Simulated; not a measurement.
**NaCl (001) on Cr(100): work function and capacitance**

Wanted: Δφ, ε and EOT of NaCl (001) on Cr(100).

Calculated with an electronic-structure code; plane-wave DFT, PBE-D3(BJ), built-in PAW.

### Step 1. The starting structure

The cell holds 10 atoms: 10 Cr. Its edges and angles: a = 3.988 Å, b = 3.988 Å, c = 23.858 Å, α = 90.0°, β = 90.0°, γ = 90.0°. Vacuum lies along c.

### Step 2. The bare metal

The metal alone, strained to the film's lattice, gives the work function from which the change is counted. The dipole correction removes the false field that a one-sided slab makes across the periodic vacuum, so each face gets a flat vacuum level of its own.

input.yaml

```yaml
crystal:
  lattice:
    - [3.98808225, 0.0, 0.0]
    - [0.0, 3.98808225, 0.0]
    - [0.0, 0.0, 23.857835702]
  atoms:
    - { symbol: Cr, position: [0.0, 0.0, 0.3772345536] }
    - { symbol: Cr, position: [0.5, 0.5, 0.3772345536] }
    - { symbol: Cr, position: [0.0, 0.5, 0.4386172768] }
    - { symbol: Cr, position: [0.5, 0.0, 0.4386172768] }
    - { symbol: Cr, position: [0.0, 0.0, 0.5] }
    - { symbol: Cr, position: [0.5, 0.5, 0.5] }
    - { symbol: Cr, position: [0.0, 0.5, 0.5613827232] }
    - { symbol: Cr, position: [0.5, 0.0, 0.5613827232] }
    - { symbol: Cr, position: [0.0, 0.0, 0.6227654464] }
    - { symbol: Cr, position: [0.5, 0.5, 0.6227654464] }
kpoints:
  mp_grid: { grid: [8, 8, 1] }
hamiltonian:
  xc: pbe
  dispersion: d3bj
scf:
  occupations: { method: fermi_dirac, width: 0.1 }
  convergence: { dr2_threshold: 1.0e-09 }
efield:
  axis: 3
  dipole_correction: true
  ramp_position: 0.97
  ramp_width: 0.06
relax:
  f_tol: 0.01
  max_steps: 90
  constraints: [{ sites: [0, 1, 2, 3] }]
output:
  write_potential: true
  write_density: true
  volumetric_format: npy
```

Launch:

```
$ dft run input.yaml --threads 4 --pin off --max-ram 12288MiB --backend cpu --events-out ev --progress --plain --runs-dir out
```

Numbers of over 12 decimals in the logs are rounded to 6 here.

The program printed:

```text
Engine: dft, aarch64-unknown-linux-gnu
Pseudopotentials: kind: paw
Pseudopotential: Cr, paw, valence charge 14, recommended cutoff 420 eV (normal), Cr.paw
Functional definition: PBE
  parameter kappa = 0.804
  parameter beta = 0.066725
  exchange = pbe_x(kappa = kappa, mu = beta*pi^2/3)
  correlation = pbe_c(beta = beta)
Crystal: 10 atoms, lattice volume = 379.454 Å³
Basis set: ecut = 420 eV, 7455 PW (Γ), exchange–correlation on 54×54×320 points (8 copies of the dense FFT grid, shifted against one another)
Bands: 84, of which v1, the nominal top of the filled ones, is band 70 counted from 1 (69 counted from 0)
Symmetry: 16 space group operations
k-points: 15 of 64
Non-local potential: Cr, projectors of the file, l = 0: 3, l = 1: 2, l = 2: 3, l = 3: 1
PAW form: soft (Blöchl's): semilocal exchange-correlation on the pseudo side does not see the compensation charge
PAW one-centre angular grid: Cr, 590 points (default); XC on 64 Gauss nodes
Initial density: superposition of atomic densities (neutral atoms: chi_scale 0, normalization atom), corrected by the library's trained network
Initial wavefunctions: pseudopotential atomic-orbital guess
Functional: x = pbe(κ = 0.804, μ = 0.219515), c = pbe(β = 0.066725)
SCF iter   1: F=—  HF=-33773.180110 eV  |F-HF|=—  |Δ(HF+E_count)|=         —  Δρ=1.44e-2  dr2=2.17e0  ethr=1.77e-3  p=0.000 e·Å  D=4.38e-14 V/Å  ΔV_dip=-0.00 eV  dr2_dipole=5.45e-7  V_vac-E_F(+/−)=3.88/3.88 eV  ⟨swp⟩=8.7  Hψ=5311  notcnv=0
efield: sawtooth ramp at fractional position 0.9700 (set: `efield.ramp_position`, or a place that a band, a saddle search or an elastic batch's reference lends), width 0.0600; the density the first Hamiltonian is built on has a dipole p = 0.000 e·Å; the dipole correction subtracts the counter field D = 4.38e-14 V/Å, which shifts the + side's vacuum level by -0.00 eV against the − side's; the planar-averaged density in the ramp window peaks in size at 1.0e-5 e/Å³
preconditioner: auto → LDOS  [metal: Δε(μ)=0.010 eV  Ē_g=2.825 eV  σ=0.100 eV  W_gap=0.03  n_scr=88 (ndim 8)  ℏωp=14.8 eV  f_vac=0.608  D(μ)=16.40/eV (n_scr^D=140)  β→1.0]
SCF iter   2: F=—  HF=-33773.169684 eV  |F-HF|=—  |Δ(HF+E_count)|=   1.04e-2  Δρ=1.38e-2  dr2=8.58e-1  ethr=1.55e-3  p=-0.000 e·Å  D=-1.02e-5 V/Å  ΔV_dip=0.00 eV  dr2_dipole=8.81e-7  V_vac-E_F(+/−)=4.04/4.04 eV  ⟨swp⟩=2.8  Hψ=1722  notcnv=0
SCF iter   3: F=—  HF=-33773.111908 eV  |F-HF|=—  |Δ(HF+E_count)|=   5.78e-2  Δρ=5.13e-3  dr2=1.24e-1  ethr=6.13e-4  p=-0.000 e·Å  D=-5.27e-6 V/Å  ΔV_dip=0.00 eV  dr2_dipole=1.46e-7  V_vac-E_F(+/−)=4.05/4.05 eV  ⟨swp⟩=2.3  Hψ=1877  notcnv=0
SCF iter   4: F=—  HF=-33773.105950 eV  |F-HF|=—  |Δ(HF+E_count)|=   5.96e-3  Δρ=1.07e-3  dr2=9.82e-3  ethr=8.88e-5  p=-0.000 e·Å  D=-3.25e-6 V/Å  ΔV_dip=0.00 eV  dr2_dipole=3.75e-8  V_vac-E_F(+/−)=4.08/4.08 eV  ⟨swp⟩=2.1  Hψ=1772  notcnv=0
SCF iter   5: F=—  HF=-33773.105481 eV  |F-HF|=—  |Δ(HF+E_count)|=   4.69e-4  Δρ=3.15e-4  dr2=8.78e-4  ethr=7.01e-6  p=-0.000 e·Å  D=-1.19e-6 V/Å  ΔV_dip=0.00 eV  dr2_dipole=5.63e-10  V_vac-E_F(+/−)=4.10/4.10 eV  ⟨swp⟩=2.2  Hψ=1695  notcnv=0
SCF iter   6: F=—  HF=-33773.105505 eV  |F-HF|=—  |Δ(HF+E_count)|=   2.47e-5  Δρ=2.91e-4  dr2=4.26e-4  ethr=6.27e-7  p=-0.000 e·Å  D=-9.18e-7 V/Å  ΔV_dip=0.00 eV  dr2_dipole=1.53e-9  V_vac-E_F(+/−)=4.13/4.13 eV  ⟨swp⟩=2.7  Hψ=2023  notcnv=0
SCF iter   7: F=—  HF=-33773.105451 eV  |F-HF|=—  |Δ(HF+E_count)|=   5.46e-5  Δρ=1.30e-4  dr2=8.30e-5  ethr=3.05e-7  p=-0.000 e·Å  D=-1.05e-7 V/Å  ΔV_dip=0.00 eV  dr2_dipole=2.23e-12  V_vac-E_F(+/−)=4.14/4.14 eV  ⟨swp⟩=2.3  Hψ=1754  notcnv=0
SCF iter   8: F=—  HF=-33773.105455 eV  |F-HF|=—  |Δ(HF+E_count)|=   3.77e-6  Δρ=3.92e-5  dr2=4.81e-6  ethr=5.93e-8  p=0.000 e·Å  D=7.14e-9 V/Å  ΔV_dip=-0.00 eV  dr2_dipole=7.52e-12  V_vac-E_F(+/−)=4.15/4.15 eV  ⟨swp⟩=2.1  Hψ=1698  notcnv=0
SCF iter   9: F=—  HF=-33773.105805 eV  |F-HF|=—  |Δ(HF+E_count)|=   3.50e-4  Δρ=1.77e-5  dr2=1.31e-6  ethr=3.44e-9  p=-0.000 e·Å  D=-2.16e-8 V/Å  ΔV_dip=0.00 eV  dr2_dipole=5.37e-13  V_vac-E_F(+/−)=4.15/4.15 eV  ⟨swp⟩=3.6  Hψ=3058  notcnv=0
SCF iter  10: F=—  HF=-33773.105805 eV  |F-HF|=—  |Δ(HF+E_count)|=   1.72e-7  Δρ=7.73e-6  dr2=3.03e-7  ethr=9.38e-10  p=-0.000 e·Å  D=-1.88e-8 V/Å  ΔV_dip=0.00 eV  dr2_dipole=1.16e-13  V_vac-E_F(+/−)=4.15/4.15 eV  ⟨swp⟩=2.2  Hψ=1669  notcnv=0
SCF iter  11: F=—  HF=-33773.105805 eV  |F-HF|=—  |Δ(HF+E_count)|=   1.22e-7  Δρ=2.38e-6  dr2=2.45e-8  ethr=2.17e-10  p=0.000 e·Å  D=1.06e-8 V/Å  ΔV_dip=-0.00 eV  dr2_dipole=2.05e-13  V_vac-E_F(+/−)=4.15/4.15 eV  ⟨swp⟩=2.4  Hψ=1759  notcnv=0
SCF iter  12: F=—  HF=-33773.105805 eV  |F-HF|=—  |Δ(HF+E_count)|=   8.42e-9  Δρ=5.51e-7  dr2=1.66e-9  ethr=1.75e-11  p=0.000 e·Å  D=2.63e-9 V/Å  ΔV_dip=-0.00 eV  dr2_dipole=5.07e-14  V_vac-E_F(+/−)=4.15/4.15 eV  ⟨swp⟩=2.8  Hψ=2010  notcnv=0
SCF iter  13: F=-33773.105805 eV  HF=-33773.105805 eV  |F-HF|=2.76e-10  |Δ(HF+E_count)|=   7.68e-9  Δρ=1.77e-7  dr2=1.40e-10  ethr=1.00e-12  p=0.000 e·Å  D=7.16e-10 V/Å  ΔV_dip=-0.00 eV  dr2_dipole=5.12e-17  V_vac-E_F(+/−)=4.15/4.15 eV  ⟨swp⟩=8.7  Hψ=7383  notcnv=0
SCF 1 converged in 13 iterations: F = -33773.105805 eV  dr2 = 1.40e-10
  greatest PAW one-centre occupation: 1.000 electrons in one spin orbital (limit 2), on the Cr atom at site 7 (counted from 0), in its partial waves of l = 0
relax step   1: F+E_penalty+E_count = -33773.10580504 eV  Δ(F+E_penalty+E_count) = +0.000e0 eV  max|allowed force component| = 1.387e0 eV/Å  Δτ_max = 0.0000 Å  (13 SCF iters, accepted)
Initial density: handed on by an earlier stage of this run
Initial wavefunctions: those handed on with the density
SCF iter   1: F=—  HF=-33773.868474 eV  |F-HF|=—  |Δ(HF+E_count)|=         —  Δρ=4.14e-2  dr2=2.55e1  ethr=3.10e-3  p=-0.000 e·Å  D=-3.87e-7 V/Å  ΔV_dip=0.00 eV  dr2_dipole=5.54e0  V_vac-E_F(+/−)=4.10/4.10 eV  ⟨swp⟩=4.7  Hψ=3305  notcnv=0
efield: sawtooth ramp at fractional position 0.9700 (set: `efield.ramp_position`, or a place that a band, a saddle search or an elastic batch's reference lends), width 0.0600; the density the first Hamiltonian is built on has a dipole p = -0.000 e·Å; the dipole correction subtracts the counter field D = -3.87e-7 V/Å, which shifts the + side's vacuum level by +0.00 eV against the − side's; the planar-averaged density in the ramp window peaks in size at 7.6e-6 e/Å³
preconditioner: auto → LDOS  [metal: Δε(μ)=0.004 eV  Ē_g=3.004 eV  σ=0.100 eV  W_gap=0.01  n_scr=88 (ndim 8)  ℏωp=14.8 eV  f_vac=0.615  D(μ)=17.43/eV (n_scr^D=148)  β→1.0]
[...]
efield: sawtooth ramp at fractional position 0.9700 (set: `efield.ramp_position`, or a place that a band, a saddle search or an elastic batch's reference lends), width 0.0600; the density the first Hamiltonian is built on has a dipole p = 0.011 e·Å; the dipole correction subtracts the counter field D = 5.31e-3 V/Å, which shifts the + side's vacuum level by -0.13 eV against the − side's; the planar-averaged density in the ramp window peaks in size at 2.9e-6 e/Å³
preconditioner: auto → LDOS  [metal: Δε(μ)=0.011 eV  Ē_g=3.011 eV  σ=0.100 eV  W_gap=0.03  n_scr=88 (ndim 8)  ℏωp=14.8 eV  f_vac=0.619  D(μ)=16.45/eV (n_scr^D=140)  β→1.0]
SCF iter   2: F=—  HF=-33773.482503 eV  |F-HF|=—  |Δ(HF+E_count)|=   1.68e-3  Δρ=4.43e-3  dr2=1.15e-1  ethr=1.74e-4  p=0.011 e·Å  D=5.27e-3 V/Å  ΔV_dip=-0.13 eV  dr2_dipole=2.02e-3  V_vac-E_F(+/−)=4.07/4.19 eV  ⟨swp⟩=1.5  Hψ=1478  notcnv=0
SCF iter   3: F=—  HF=-33773.478386 eV  |F-HF|=—  |Δ(HF+E_count)|=   4.12e-3  Δρ=2.10e-3  dr2=2.29e-2  ethr=8.23e-5  p=0.012 e·Å  D=5.54e-3 V/Å  ΔV_dip=-0.13 eV  dr2_dipole=6.32e-4  V_vac-E_F(+/−)=4.06/4.19 eV  ⟨swp⟩=2.2  Hψ=1706  notcnv=0
SCF iter   4: F=—  HF=-33773.477336 eV  |F-HF|=—  |Δ(HF+E_count)|=   1.05e-3  Δρ=3.12e-4  dr2=4.58e-4  ethr=1.64e-5  p=0.011 e·Å  D=5.40e-3 V/Å  ΔV_dip=-0.13 eV  dr2_dipole=2.00e-5  V_vac-E_F(+/−)=4.06/4.19 eV  ⟨swp⟩=2.1  Hψ=1715  notcnv=0
SCF iter   5: F=—  HF=-33773.477271 eV  |F-HF|=—  |Δ(HF+E_count)|=   6.50e-5  Δρ=8.36e-5  dr2=3.46e-5  ethr=3.27e-7  p=0.011 e·Å  D=5.33e-3 V/Å  ΔV_dip=-0.13 eV  dr2_dipole=3.96e-7  V_vac-E_F(+/−)=4.07/4.19 eV  ⟨swp⟩=3.0  Hψ=2147  notcnv=0
SCF iter   6: F=—  HF=-33773.477239 eV  |F-HF|=—  |Δ(HF+E_count)|=   3.22e-5  Δρ=4.36e-5  dr2=1.12e-5  ethr=2.47e-8  p=0.011 e·Å  D=5.28e-3 V/Å  ΔV_dip=-0.13 eV  dr2_dipole=2.29e-7  V_vac-E_F(+/−)=4.07/4.19 eV  ⟨swp⟩=2.1  Hψ=1845  notcnv=0
SCF iter   7: F=—  HF=-33773.477602 eV  |F-HF|=—  |Δ(HF+E_count)|=   3.63e-4  Δρ=2.48e-5  dr2=4.15e-6  ethr=7.98e-9  p=0.011 e·Å  D=5.22e-3 V/Å  ΔV_dip=-0.12 eV  dr2_dipole=1.96e-7  V_vac-E_F(+/−)=4.07/4.19 eV  ⟨swp⟩=2.1  Hψ=1793  notcnv=0
SCF iter   8: F=—  HF=-33773.477602 eV  |F-HF|=—  |Δ(HF+E_count)|=   3.83e-7  Δρ=4.72e-6  dr2=2.05e-7  ethr=2.97e-9  p=0.011 e·Å  D=5.18e-3 V/Å  ΔV_dip=-0.12 eV  dr2_dipole=5.55e-8  V_vac-E_F(+/−)=4.07/4.19 eV  ⟨swp⟩=2.0  Hψ=1780  notcnv=0
SCF iter   9: F=—  HF=-33773.477602 eV  |F-HF|=—  |Δ(HF+E_count)|=   1.08e-7  Δρ=4.48e-6  dr2=1.28e-7  ethr=1.47e-10  p=0.011 e·Å  D=5.14e-3 V/Å  ΔV_dip=-0.12 eV  dr2_dipole=3.04e-9  V_vac-E_F(+/−)=4.07/4.19 eV  ⟨swp⟩=2.9  Hψ=2188  notcnv=0
SCF iter  10: F=—  HF=-33773.477602 eV  |F-HF|=—  |Δ(HF+E_count)|=   3.20e-8  Δρ=1.94e-6  dr2=1.73e-8  ethr=9.17e-11  p=0.011 e·Å  D=5.12e-3 V/Å  ΔV_dip=-0.12 eV  dr2_dipole=1.00e-10  V_vac-E_F(+/−)=4.07/4.19 eV  ⟨swp⟩=1.9  Hψ=1431  notcnv=0
SCF iter  11: F=—  HF=-33773.477602 eV  |F-HF|=—  |Δ(HF+E_count)|=   6.45e-9  Δρ=5.36e-7  dr2=4.51e-9  ethr=1.24e-11  p=0.011 e·Å  D=5.11e-3 V/Å  ΔV_dip=-0.12 eV  dr2_dipole=1.59e-9  V_vac-E_F(+/−)=4.07/4.19 eV  ⟨swp⟩=2.5  Hψ=1948  notcnv=0
SCF iter  12: F=—  HF=-33773.477602 eV  |F-HF|=—  |Δ(HF+E_count)|=   1.69e-9  Δρ=4.92e-7  dr2=2.47e-9  ethr=3.22e-12  p=0.011 e·Å  D=5.11e-3 V/Å  ΔV_dip=-0.12 eV  dr2_dipole=7.65e-10  V_vac-E_F(+/−)=4.07/4.19 eV  ⟨swp⟩=2.1  Hψ=1679  notcnv=0
SCF iter  13: F=-33773.477602 eV  HF=-33773.477602 eV  |F-HF|=4.58e-10  |Δ(HF+E_count)|=   1.20e-9  Δρ=1.85e-7  dr2=2.44e-10  ethr=1.00e-12  p=0.011 e·Å  D=5.11e-3 V/Å  ΔV_dip=-0.12 eV  dr2_dipole=5.35e-11  V_vac-E_F(+/−)=4.07/4.19 eV  ⟨swp⟩=7.3  Hψ=7191  notcnv=0
SCF 5 converged in 13 iterations: F = -33773.477602 eV  dr2 = 2.44e-10
relax step   5: F+E_penalty+E_count = -33773.47760227 eV  Δ(F+E_penalty+E_count) = -4.736e-3 eV  max|allowed force component| = 6.225e-3 eV/Å  Δτ_max = 0.0170 Å  (13 SCF iters, accepted)
NSCF: frozen V_eff on 15 k-points
the band table was solved once a step of the walk had ended and its energy, with any forces and stress, was formed, with the checks that follow a solve (5562 applications of the Hamiltonian). They found nothing against the state; the energy, forces and stress were not computed again (output.eigenvalues in the input reference)
WARN: The output density's exchange-correlation potential varies sharply where the density is thin. Do not read a vacuum level from v_tot or v_xc, or from such a field of the output density. On a cell that repeats whose density bears no net charge and no dipole along the vacuum's axis use v_es (v_loc + v_h of the components); under efield.dipole_correction with no amplitude use v_es + v_field, which holds any externa [...]
SCF converged after 13 iterations
Free energy (F): -33773.477602 eV
Harris-Foulkes:  -33773.477602 eV  (|F-HF|=4.58e-10)
Internal energy: -33772.959622 eV  (E = F + TS)
E sigma→0 (E₀):  -33773.218612 eV
Entropy (-TS):   -0.517980 eV (-51.798 meV/atom)
Fermi energy:    3.168154 eV
Dipole field:    D = 0.005104 V/Å  (p = 0.010703 e·Å, saw-weighted, corrected)
Work function:   Φ+ = 4.0700 eV   Φ− = 4.1918 eV
Levels:          The Fermi level and band energies are counted from a zero that moves with the ramp; work functions are not
--- Per-component energies (eV) ---
  E_band       = -3694.552443
  E_kinetic    = 3431.173578
  E_local      = -234268.510820  (includes V_loc(G=0)·N_el)
  E_nonlocal   = 797.731981
  E_hartree    = 115264.579731
  E_xc         = -1393.099363
  E_vxc        = -1776.705861  (∫ρ·V_xc dr)
  E_paw        = -11956.914535  (= ΣΔE_a)
  E_vpaw       = -2407.467008  (= ΣTr[D̂ρ^β])
  E_aug_tail   = 0.003736  (compensation charges beyond the density's cutoff)
  E_efield     = 0.000027  (sawtooth field / dipole correction)
  E_vefield    = 0.062759  (∫n·V_field dr)
  E_ewald      = 94355.529788
  E_disp       = -3.453746  (pairwise vdW)
  E_smearing   = -0.517980  (= −TS)
  E_closure    = -0.000000  (closes the sum)
  Σ components = -33773.477602   (vs F -33773.477602, Δ=0.00e0)
--- Forces (eV/Å), atoms counted from 1 ---
  atom   1  Cr    -0.00000000     0.00000000     0.96716293
  atom   2  Cr    -0.00000000     0.00000000     0.96716293
  atom   3  Cr    -0.00000000     0.00000000    -0.96393465
  atom   4  Cr    -0.00000000     0.00000000    -0.96393465
  atom   5  Cr     0.00000000     0.00000000    -0.00622532
  atom   6  Cr     0.00000000    -0.00000000    -0.00622532
  atom   7  Cr     0.00000000    -0.00000000    -0.00261432
  atom   8  Cr     0.00000000    -0.00000000    -0.00261432
  atom   9  Cr    -0.00000000     0.00000000     0.00561840
  atom  10  Cr    -0.00000000     0.00000000     0.00561840
  max |Σ_I F_I| component: 1.41e-5 eV/Å
--- Band table (eV; the first three rows and the last of 15) ---
  k-point 0: bands = [... 66 lower, 2.9335, 2.9651, 3.0916, 3.1426, 3.1615, 3.1615, 4.1157, 4.1523, ... 10 higher]
  k-point 1: bands = [... 66 lower, 2.7683, 2.9337, 2.9977, 3.1332, 3.4582, 3.5642, 3.8153, 4.0403, ... 10 higher]
  k-point 2: bands = [... 66 lower, 2.7587, 2.9381, 2.9970, 3.3364, 3.5301, 3.5801, 3.6410, 3.6535, ... 10 higher]
  k-point 14: bands = [... 66 lower, 2.8603, 2.8603, 3.1251, 3.1251, 3.3888, 3.3888, 3.7234, 3.7234, ... 10 higher]
--- Relaxed structure (5 steps of the walk, 5 accepted, 0 SCFs on fresh bases) ---
  F+E_penalty+E_count = -33773.47760227 eV   max|allowed force component| = 6.225e-3 eV/Å
  atoms:
    - { symbol: Cr, position: [0.0, 0.0, 0.3772345536] }
    - { symbol: Cr, position: [0.5, 0.5, 0.3772345536] }
    - { symbol: Cr, position: [0.0, 0.5, 0.438617] }
    - { symbol: Cr, position: [0.5, 0.0, 0.438617] }
    - { symbol: Cr, position: [0, 0, 0.496119] }
    - { symbol: Cr, position: [0.5, 0.5, 0.496119] }
    - { symbol: Cr, position: [0, 0.5, 0.558464] }
    - { symbol: Cr, position: [0.5, 0, 0.558464] }
    - { symbol: Cr, position: [0, 0, 0.611175] }
    - { symbol: Cr, position: [0.5, 0.5, 0.611175] }
```

Run time: 93 s. Hardware: 4 threads of Arm Neoverse V1, shared host; peak memory 1 GiB; 6 min of CPU time.

This run has no spin polarisation, although Cr can carry a moment.

Step by step:

| step | energy less that of the first step (eV) | largest force component (eV/Å) |
| --- | --- | --- |
| 1 | 0.0000 | 1.3873 |
| 2 | -0.2908 | 0.7194 |
| 3 | -0.3612 | 0.3192 |
| 4 | -0.3671 | 0.2109 |
| 5 | -0.3718 | 0.0062 |

The run keeps the 16 symmetry operations that it works with, so distortions that break them were not tested.

The atoms that moved most (Å):

| atom | dx | dy | dz | length |
| --- | --- | --- | --- | --- |
| Cr10 | 0.000 | 0.000 | -0.277 | 0.277 |
| Cr9 | 0.000 | 0.000 | -0.277 | 0.277 |
| Cr6 | 0.000 | 0.000 | -0.093 | 0.093 |
| Cr5 | 0.000 | 0.000 | -0.093 | 0.093 |
| Cr8 | 0.000 | 0.000 | -0.070 | 0.070 |
| Cr7 | 0.000 | 0.000 | -0.070 | 0.070 |

This step gave:

```yaml
energy_at_zero_smearing: -33773.2186 eV
work_function_upper_face: 4.070 eV
work_function_lower_face: 4.192 eV
dipole_along_the_normal: 0.01070 e·Å
step_between_the_vacuum_levels: -0.1218 eV
```

Running mean over 1.464 and then 2.82 Å of the planar mean; the ramp of the sawtooth is left out. Electron's electrostatic potential energy less the Fermi level against z:

| z (Å) | electron's electrostatic potential energy less the Fermi level (eV) |
| --- | --- |
| 3 | 4.19 |
| 4 | 4.19 |
| 5 | 4.16 |
| 6 | 3.93 |
| 7 | 2.17 |
| 8 | -2.26 |
| 9 | -6.98 |
| 10 | -10.0 |
| 11 | -10.5 |
| 12 | -10.6 |
| 13 | -10.8 |
| 14 | -9.82 |
| 15 | -5.74 |
| 16 | -0.360 |
| 17 | 3.19 |
| 18 | 3.97 |
| 19 | 4.06 |
| 20 | 4.07 |

The relaxation took 5 steps and lowered the energy by 0.37 eV; the largest force on the free atoms ends at 0.0062 eV/Å.

The work function of the upper face is 4.07 eV.

[end of part 1 of 5]

[Logs are printed without paths, hosts, clocks, repeated set-up lines and the standing remarks that a program may print on its own settings, such as how far it seeks lower states.]

[Hosts, paths, dates, database ids (printed as entryN), source tags and the programs' standing remarks are cut or masked in the printed files.]

[Maps of the electrostatic potential energy from the program leave out the sawtooth potential of an applied field or a dipole correction, so their vacuum need not be flat; planar profiles and work functions include it.]
